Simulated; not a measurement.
# TeMoS monolayer, Janus: modes against uniaxial strain along a, the zigzag direction, with the width clamped, part 2 of 2

Wanted: the shifts of the zone-centre modes of TeMoS monolayer, Janus with strain.

DFT PBEsol, scalar-relativistic, plane waves, PAW; PAW set soft_1.

So far, highest optical mode at the zone centre (no LO-TO term) (cm⁻¹): step 5 (zone-centre response at rest) 417.

## (7) Zone-centre modes of the member: uniaxial strain of +5 % along a, the zigzag direction, with the width clamped

The zone-centre modes follow for uniaxial strain of +5 % along a, the zigzag direction, with the width clamped.

input.yaml

```yaml
crystal:
  lattice:
    - [3.480039228, 0.0, 0.0]
    - [-1.740019614, 2.8702879788, 0.0]
    - [0.0, 0.0, 30.4]
  atoms:
    - { symbol: Mo, position: [0.3308869065, 0.661773813, 0.3324964136] }
    - { symbol: S, position: [0.6679646998, 0.3359293997, 0.379848472] }
    - { symbol: Te, position: [0.6678150603, 0.3356301206, 0.2712077461] }
  periodic: [true, true, false]
kpoints:
  mp_grid: { grid: [9, 9, 1] }
hamiltonian:
  xc: pbesol
  pseudopotentials: { kind: paw, paw: { folder: soft_1 }, xc_functional: pbe }
scf:
  occupations: { method: fixed }
output:
  eigenvalues: true
phonons:
  method: dfpt
```

Started as:

```bash
$ dft run input.yaml --threads 4 --pin off --max-ram 16384MiB --backend cpu --events-out ev --progress --plain --runs-dir out
```

Numbers of over 12 decimals in the logs are rounded to 6 here.

The program printed:

```text
zone centre: on kpoints.mp_grid the ground state, and the responses unless they are solved on pairs of k-points, stand on 25 of the mesh's 81 k-points, reduced under 2 symmetry operations, with k and −k counted as one. Each operation leaves every solved displacement unchanged or reverses it
[...]
Crystal: 3 atoms, lattice volume = 303.657 Å³
Basis set: ecut = 420 eV, 5941 PW (Γ), exchange–correlation on 48×48×432 points (8 copies of the dense FFT grid, shifted against one another)
Bands: 22, of which v1, the nominal top of the filled ones, is band 18 counted from 1 (17 counted from 0)
Symmetry: 2 space group operations
k-points: 25 of 81 (time reversal used)
[...]
SCF iter   1: F=—  HF=-12686.774217 eV  |F-HF|=—  |Δ(HF+E_count)|=         —  Δρ=3.18e-2  dr2=5.36e0  ethr=3.10e-3  ⟨swp⟩=7.8  Hψ=3353  notcnv=0  defer=47
[...]
SCF iter  15: F=-12685.559662 eV  HF=-12685.559662 eV  |F-HF|=4.55e-11  |Δ(HF+E_count)|=  5.46e-12  Δρ=4.80e-8  dr2=9.07e-12  ethr=1.00e-12  ⟨swp⟩=20.0  Hψ=5995  notcnv=0
SCF 1 converged in 15 iterations: F = -12685.559662 eV  dr2 = 9.07e-12
[...]
SCF converged after 15 iterations
Free energy (F): -12685.559662 eV
[...]
Internal energy: -12685.559662 eV  (E = F + TS)
E sigma→0 (E₀):  -12685.559662 eV
Fermi energy:    -5.073906 eV
[...]
--- Band table (eV; the first three rows and the last of 25) ---
  k-point 0: bands = [... 14 lower, -7.5842, -6.5703, -6.2426, -5.0739, -2.8945, -2.6566 (-2.6566°), -2.0348, -1.5951]
  k-point 1: bands = [... 14 lower, -7.5073, -6.7425, -6.4344, -5.1578, -2.9310, -2.8446, -2.4730, -2.2013]
  k-point 2: bands = [... 14 lower, -8.0170, -6.8856, -6.8069, -5.6285, -3.6417, -3.2740, -2.7646, -1.9921]
  k-point 24: bands = [... 14 lower, -8.3836, -7.9797, -6.8615, -5.8288, -3.9243, -3.8033, -2.5967, -1.7540]
  ° read free of the cell's end (the report's vacuum.weakly_bound_levels)
[...]
ASR residual: 1.008e-4 → 0.000e0 eV/Å²; symmetrization residual: 2.788e-5 eV/Å²
  ASR residual per site (eV/Å²): 3.23e-5 3.47e-5 1.01e-4
  Γ frequencies (cm⁻¹): 0.00 0.00 0.00 159.89 161.66 231.78 319.48 328.74 404.61
[...]
```

It took 27 s on 4 threads of Intel Xeon 6975P-C (Granite Rapids), shared host; peak memory 1.1 GiB.

This step gave:

```yaml
sum_rule_residual_before_enforcement: 1.01e-4 eV/Å²
point_group: m
highest_optical_mode_at_the_zone_centre_no_lo_to_term: 404.6 cm⁻¹
lowest_optical_zone_centre_mode: 159.9 cm⁻¹
```

Without the LO-TO term. Patterns of degenerate modes are one choice out of their space. Modes at Γ, with each element's share of the kinetic energy:

```tsv
mode	frequency (cm⁻¹)	symmetry	Mo %	S %	Te %
1	0.0	acoustic	38	13	50
2	0.0	acoustic	38	13	50
3	0.0	acoustic	38	13	50
4	159.9	A''	27	25	49
5	161.7	A'	27	25	49
6	231.8	A'	32	18	50
7	319.5	A''	36	63	2
8	328.7	A'	36	62	2
9	404.6	A'	30	70	0
```

The lowest optical mode is real, 160 cm⁻¹, and the highest lies at 404.6 cm⁻¹.

Between step 5 and this run (strain 5 %) the value for the highest optical mode at the zone centre (no LO-TO term) moves from 417 cm⁻¹ to 405 cm⁻¹ (-3 %).

## (8) Relaxation of a member: uniaxial strain of -3 % along a, the zigzag direction, with the width clamped

The cell takes a uniaxial strain of -3 % along a, the zigzag direction, with the width clamped. The cell is held, and the atoms relax in it.

input.yaml, the sections that differ from step 7:

```yaml
crystal:
  lattice:
    - [3.2148933823, 0.0, 0.0]
    - [-1.6074466911, 2.8702879788, 0.0]
    - [0.0, 0.0, 30.4]
  atoms:
    - { symbol: Mo, position: [0.3342930564, 0.6685861129, 0.3325836939] }
    - { symbol: S, position: [0.6661063558, 0.3322127116, 0.3812693287] }
    - { symbol: Te, position: [0.6662672544, 0.3325345089, 0.269699609] }
  periodic: [true, true, false]
scf:
  occupations: { method: gaussian, width: 0.02 }
output:
  forces: true
  stress: true
  eigenvalues: true
relax:
  adjacent_minimum: "off"
  f_tol: 0.001
  max_steps: 60
# kpoints, hamiltonian: as in step 7
# phonons: removed
```

The program printed:

```text
[...]
Crystal: 3 atoms, lattice volume = 280.521 Å³
Basis set: ecut = 420 eV, 5577 PW (Γ), exchange–correlation on 48×48×432 points (8 copies of the dense FFT grid, shifted against one another)
Bands: 22, of which v1, the nominal top of the filled ones, is band 18 counted from 1 (17 counted from 0)
Symmetry: 2 space group operations
[...]
F+E_penalty+E_count = -12685.59986024 eV   max|allowed force component| = 2.246e-4 eV/Å
  cell:  # Å, volume = 280.5212 Å³
    - [3.2148933823, -2.8001579653305655e-11, 0.0]
    - [-1.607446691125, 2.870288, 0.0]
    - [0.0, 0.0, 30.4]
  atoms:
    - { symbol: Mo, position: [0.334771, 0.669543, 0.332602] }
    - { symbol: S, position: [0.665814, 0.331627, 0.381473] }
    - { symbol: Te, position: [0.666082, 0.332163, 0.269478] }
[key lines of the parts left out:]
SCF converged after 2 iterations
Free energy (F): -12685.599860 eV
Fermi energy:    -4.643562 eV
P = ½ c Tr σ = 2.3356 N/m
```

Wall time 11 s (4 threads); peak memory 0.68 GiB; 40 s of CPU time.

The steps of the relaxation:

```tsv
step	energy less that of the first step (eV)	largest force component (eV/Å)
1	0.0000	0.1050
2	0.0016	0.2327
3	-0.0008	0.0139
4	-0.0008	0.0002
5	-0.0008	0.0002
```

Relaxation step 2 was tried and not accepted.

The run keeps the 2 symmetry operations that it works with, so distortions that break them were not tested.

Final coordinates:

```xyz
3
Lattice="3.2149 0.0000 0.0000 -1.6074 2.8703 0.0000 0.0000 0.0000 30.4000" Properties=species:S:1:pos:R:3
Mo    0.0000    1.9218   10.1111
S     1.6074    0.9519   11.5968
Te    1.6074    0.9534    8.1921
```

This step gave:

```
gap on the k-mesh : 1.314 eV
area per atom     : 3.076 Å²
```

The largest force component left is 0.22 meV/Å.

## (9) Modes of this member: uniaxial strain of -3 % along a, the zigzag direction, with the width clamped

The zone-centre modes follow for uniaxial strain of -3 % along a, the zigzag direction, with the width clamped.

input.yaml, the sections that differ from step 8:

```yaml
crystal:
  lattice:
    - [3.2148933823, 0.0, 0.0]
    - [-1.6074466911, 2.8702879788, 0.0]
    - [0.0, 0.0, 30.4]
  atoms:
    - { symbol: Mo, position: [0.3347713363, 0.6695426726, 0.332602263] }
    - { symbol: S, position: [0.6658136922, 0.3316273844, 0.3814725429] }
    - { symbol: Te, position: [0.6660816382, 0.3321632764, 0.2694778256] }
  periodic: [true, true, false]
scf:
  occupations: { method: fixed }
output:
  eigenvalues: true
phonons:
  method: dfpt
# kpoints, hamiltonian: as in step 8
# relax: removed
```

The program printed:

```text
[...]
Crystal: 3 atoms, lattice volume = 280.521 Å³
Basis set: ecut = 420 eV, 5577 PW (Γ), exchange–correlation on 48×48×432 points (8 copies of the dense FFT grid, shifted against one another)
Bands: 22, of which v1, the nominal top of the filled ones, is band 18 counted from 1 (17 counted from 0)
Symmetry: 2 space group operations
k-points: 25 of 81 (time reversal used)
[...]
k-point 2: bands = [... 14 lower, -7.5809, -7.0632, -6.0329, -5.7822, -3.7365, -2.5067, -2.4861, -1.2698]
  k-point 24: bands = [... 14 lower, -8.5496, -7.7271, -6.8300, -5.8118, -3.9790, -2.8491, -2.5379, -1.2780]
  ° read free of the cell's end (the report's vacuum.weakly_bound_levels)
[...]
ASR residual: 5.202e-5 → 0.000e0 eV/Å²; symmetrization residual: 1.598e-5 eV/Å²
  ASR residual per site (eV/Å²): 4.12e-5 1.59e-5 5.20e-5
  Γ frequencies (cm⁻¹): 0.00 0.00 0.00 161.28 162.55 231.51 339.02 345.60 424.21
[...]
[key lines of the parts left out:]
SCF converged after 15 iterations
Free energy (F): -12685.599860 eV
Fermi energy:    -5.300377 eV
```

Elapsed: 24 s, on 4 threads; peak memory 1.1 GiB.

This step gave:

| Item | Value |
| --- | --- |
| sum-rule residual before enforcement | 5.20e-5 eV/Å² |
| highest optical mode at the zone centre (no LO-TO term) | 424.2 cm⁻¹ |
| lowest optical zone-centre mode | 161.3 cm⁻¹ |

Without the LO-TO term. Patterns of degenerate modes are one choice out of their space. The modes at Γ (shares of kinetic energy by element, %):

```tsv
mode	frequency (cm⁻¹)	symmetry	Mo %	S %	Te %
1	0.0	acoustic	38	13	50
2	0.0	acoustic	38	13	50
3	0.0	acoustic	38	13	50
4	161.3	A'	27	24	49
5	162.6	A''	27	24	49
6	231.5	A'	32	18	50
7	339.0	A'	35	63	1
8	345.6	A''	35	64	1
9	424.2	A'	30	69	0
```

The lowest optical mode is real, 161 cm⁻¹, and the highest lies at 424.2 cm⁻¹.

## (10) All members side by side

The members are set side by side, also those not shown above.

Energies are extrapolated to zero smearing, and E0 is that at rest; the cell is clamped and the atoms are relaxed. State of the crystal along the series:

```tsv
strain (%)	E - E0 (meV/atom)	gap on mesh (eV)
-3	11.25	1.314
-2	4.849	1.29
-1	1.174	1.266
0	0	1.174
1	1.11	1.077
2	4.303	0.9823
3	9.401	0.8902
4	16.24	0.8006
5	24.65	0.7139
```

Optical modes are counted from below at rest and tracked from member to member by their patterns, and modes that stay within 0.3 cm⁻¹ of each other stand once; labels, where given, are those at rest, then, where named, those of the strained cell; the cell is clamped and the atoms are relaxed. Optical modes along the series:

```tsv
strain (%)	optical mode 1 E to A'' single part (cm⁻¹)	optical mode 2 E to A' single part (cm⁻¹)	optical mode 3 A1 to A' (cm⁻¹)	optical mode 4 E to A'' single part (cm⁻¹)	optical mode 5 E to A' single part (cm⁻¹)	optical mode 6 A1 to A' (cm⁻¹)
-3	162.6	161.3	231.5	345.6	339	424.2
-2	162.5	161.7	231.7	342.8	338.5	421.8
-1	162.4	161.9	231.8	339.9	337.8	419.4
0	162.2	162.2	231.8	336.8	336.8	416.9
1	161.8	162.2	231.9	333.6	335.7	414.4
2	161.5	162.3	231.9	330.2	334.3	412
3	161	162.2	231.9	326.8	332.7	409.5
4	160.5	162	231.8	323.2	330.8	407.1
5	159.9	161.7	231.8	319.5	328.7	404.6
```

Value and slope at zero strain of a cubic (a lower polynomial where under five rows exist) through the rows within 2 % of rest. Slopes at rest:

```tsv
mode	frequency (cm⁻¹)	shift per percent of strain (cm⁻¹)
optical mode 1 E to A'' single part	162.1	-0.27
optical mode 2 E to A' single part	162.1	0.15
optical mode 3 A1 to A'	231.8	0.06
optical mode 4 E to A'' single part	336.8	-3.16
optical mode 5 E to A' single part	336.8	-1.04
optical mode 6 A1 to A'	416.9	-2.46
```

## (11) Outcome

| Item | Value |
| --- | --- |
| members | 9 |
| highest optical mode at the zone centre (no LO-TO term), at rest | 416.9 cm⁻¹ |
| optical mode 3 A1 to A', shift per percent | 0.06 cm⁻¹ |
| optical mode 4 E to A'' single part, shift per percent | -3.16 cm⁻¹ |
| optical mode 5 E to A' single part, shift per percent | -1.04 cm⁻¹ |
| optical mode 6 A1 to A', shift per percent | -2.46 cm⁻¹ |

What this shows: The strain lowers the symmetry: the level at 336.8 cm⁻¹ splits, into 319.5 and 328.7 cm⁻¹ at +5 %. Within 2 % of rest optical mode 2 E to A' single part bends away from a straight line, so a single slope holds only near rest. The fastest shift in the table of slopes is -3.2 cm⁻¹ for each percent (optical mode 4 E to A'' single part). The width is clamped, so the contraction across the strain that a free sheet shows is left out. These are harmonic frequencies at zero temperature: anharmonic shifts, linewidths and thermal expansion are left out. Spin-orbit coupling is left out, which can matter for the heavy elements here. The starting cell was built on a prototype and not taken from a measurement. The PAW files were made for PBE; the program adapts parts of them to the functional of the run, but their partial waves stay those of PBE, an approximation that was not tested in this session. Only the zone centre was solved, so an instability at another wavevector cannot show here. In a sheet the LO-TO splitting vanishes at the zone centre, so no such term is missing here.

[Logs are printed without paths, hosts, clocks, repeated set-up lines and the standing remarks that a program may print on its own settings, such as how far it seeks lower states.]

[Hosts, paths, dates, database ids (printed as entryN), source tags and the programs' standing remarks are cut or masked in the printed files.]
